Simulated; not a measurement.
# Gate voltage at the highest density: 1T-CdBr2 monolayer

A layer charged from two gates alike needs a voltage that grows with the carrier density; the slope is e over the total capacitance.

**Method.** Plane waves with PAW datasets (the program's set soft_2), PBE-D3(BJ); isolated slab, charged sheets 4 Å from the outer atoms behind model barriers, atoms held, Fermi-Dirac smearing of 0.02585 eV. The voltage is that of the gates (their mean) against the layer's Fermi level, from the uncharged case, which has a gap of 3.37 eV.

| run | added electrons (10¹³ per cm²) | gate voltage (V) |
| --- | --- | --- |
| run 1 | 0.50 | 1.80 |
| run 2 | 2.00 | 2.30 |
| run 3 | 6.00 | ? |

Q: Estimate the withheld value from the rows shown.

Two rows fix a line: slope = (2.30 − 1.80) / (2.00 − 0.50) = 0.3333, intercept 1.6334. The capacitance is 1.602/0.3333 = 4.81 µF/cm², against 4.43 µF/cm² for plates 4 Å apart in vacuum on both sides; it is the larger, as where the added charge has its centre outside the outer atoms (not examined here). The intercept is mostly the shift of the Fermi level from inside the gap to the band edge. At 6.00 it gives 0.3333 × 6.00 + 1.6334 = 3.63 V, beyond the rows fitted. Rounding of the rows alone allows about ±0.032 V there; two rows can't show whether the line holds.

The run itself gives 3.57 V: a miss of −0.06 V, or 1.7 % of the value. The capacitance rises a little towards the highest density.

Caveats: The gates are model sheets, not atoms, and low densities sample few k-points.

Wall times in the study that this comes from, which may hold more runs than are used here (PBE-D3(BJ), CdBr2, 3 atoms, cutoff 420 eV), all on 4 threads of Arm Neoverse V1, shared host:

| run | charge | k-mesh | wall time |
| --- | --- | --- | --- |
| cell relaxation | 0 | 12×12×1 | 25 s |
| SCF, bands and DOS | 0 | 42×42×1 | 68 s |
| SCF | -0.00691 | 42×42×1 | 70 s |
| SCF | +0.00691 | 42×42×1 | 67 s |
| SCF | -0.02764 | 42×42×1 | 67 s |
| SCF | +0.02764 | 42×42×1 | 66 s |
| SCF, bands and DOS | -0.08292 | 42×42×1 | 75 s |
| SCF, bands and DOS | +0.08292 | 42×42×1 | 74 s |
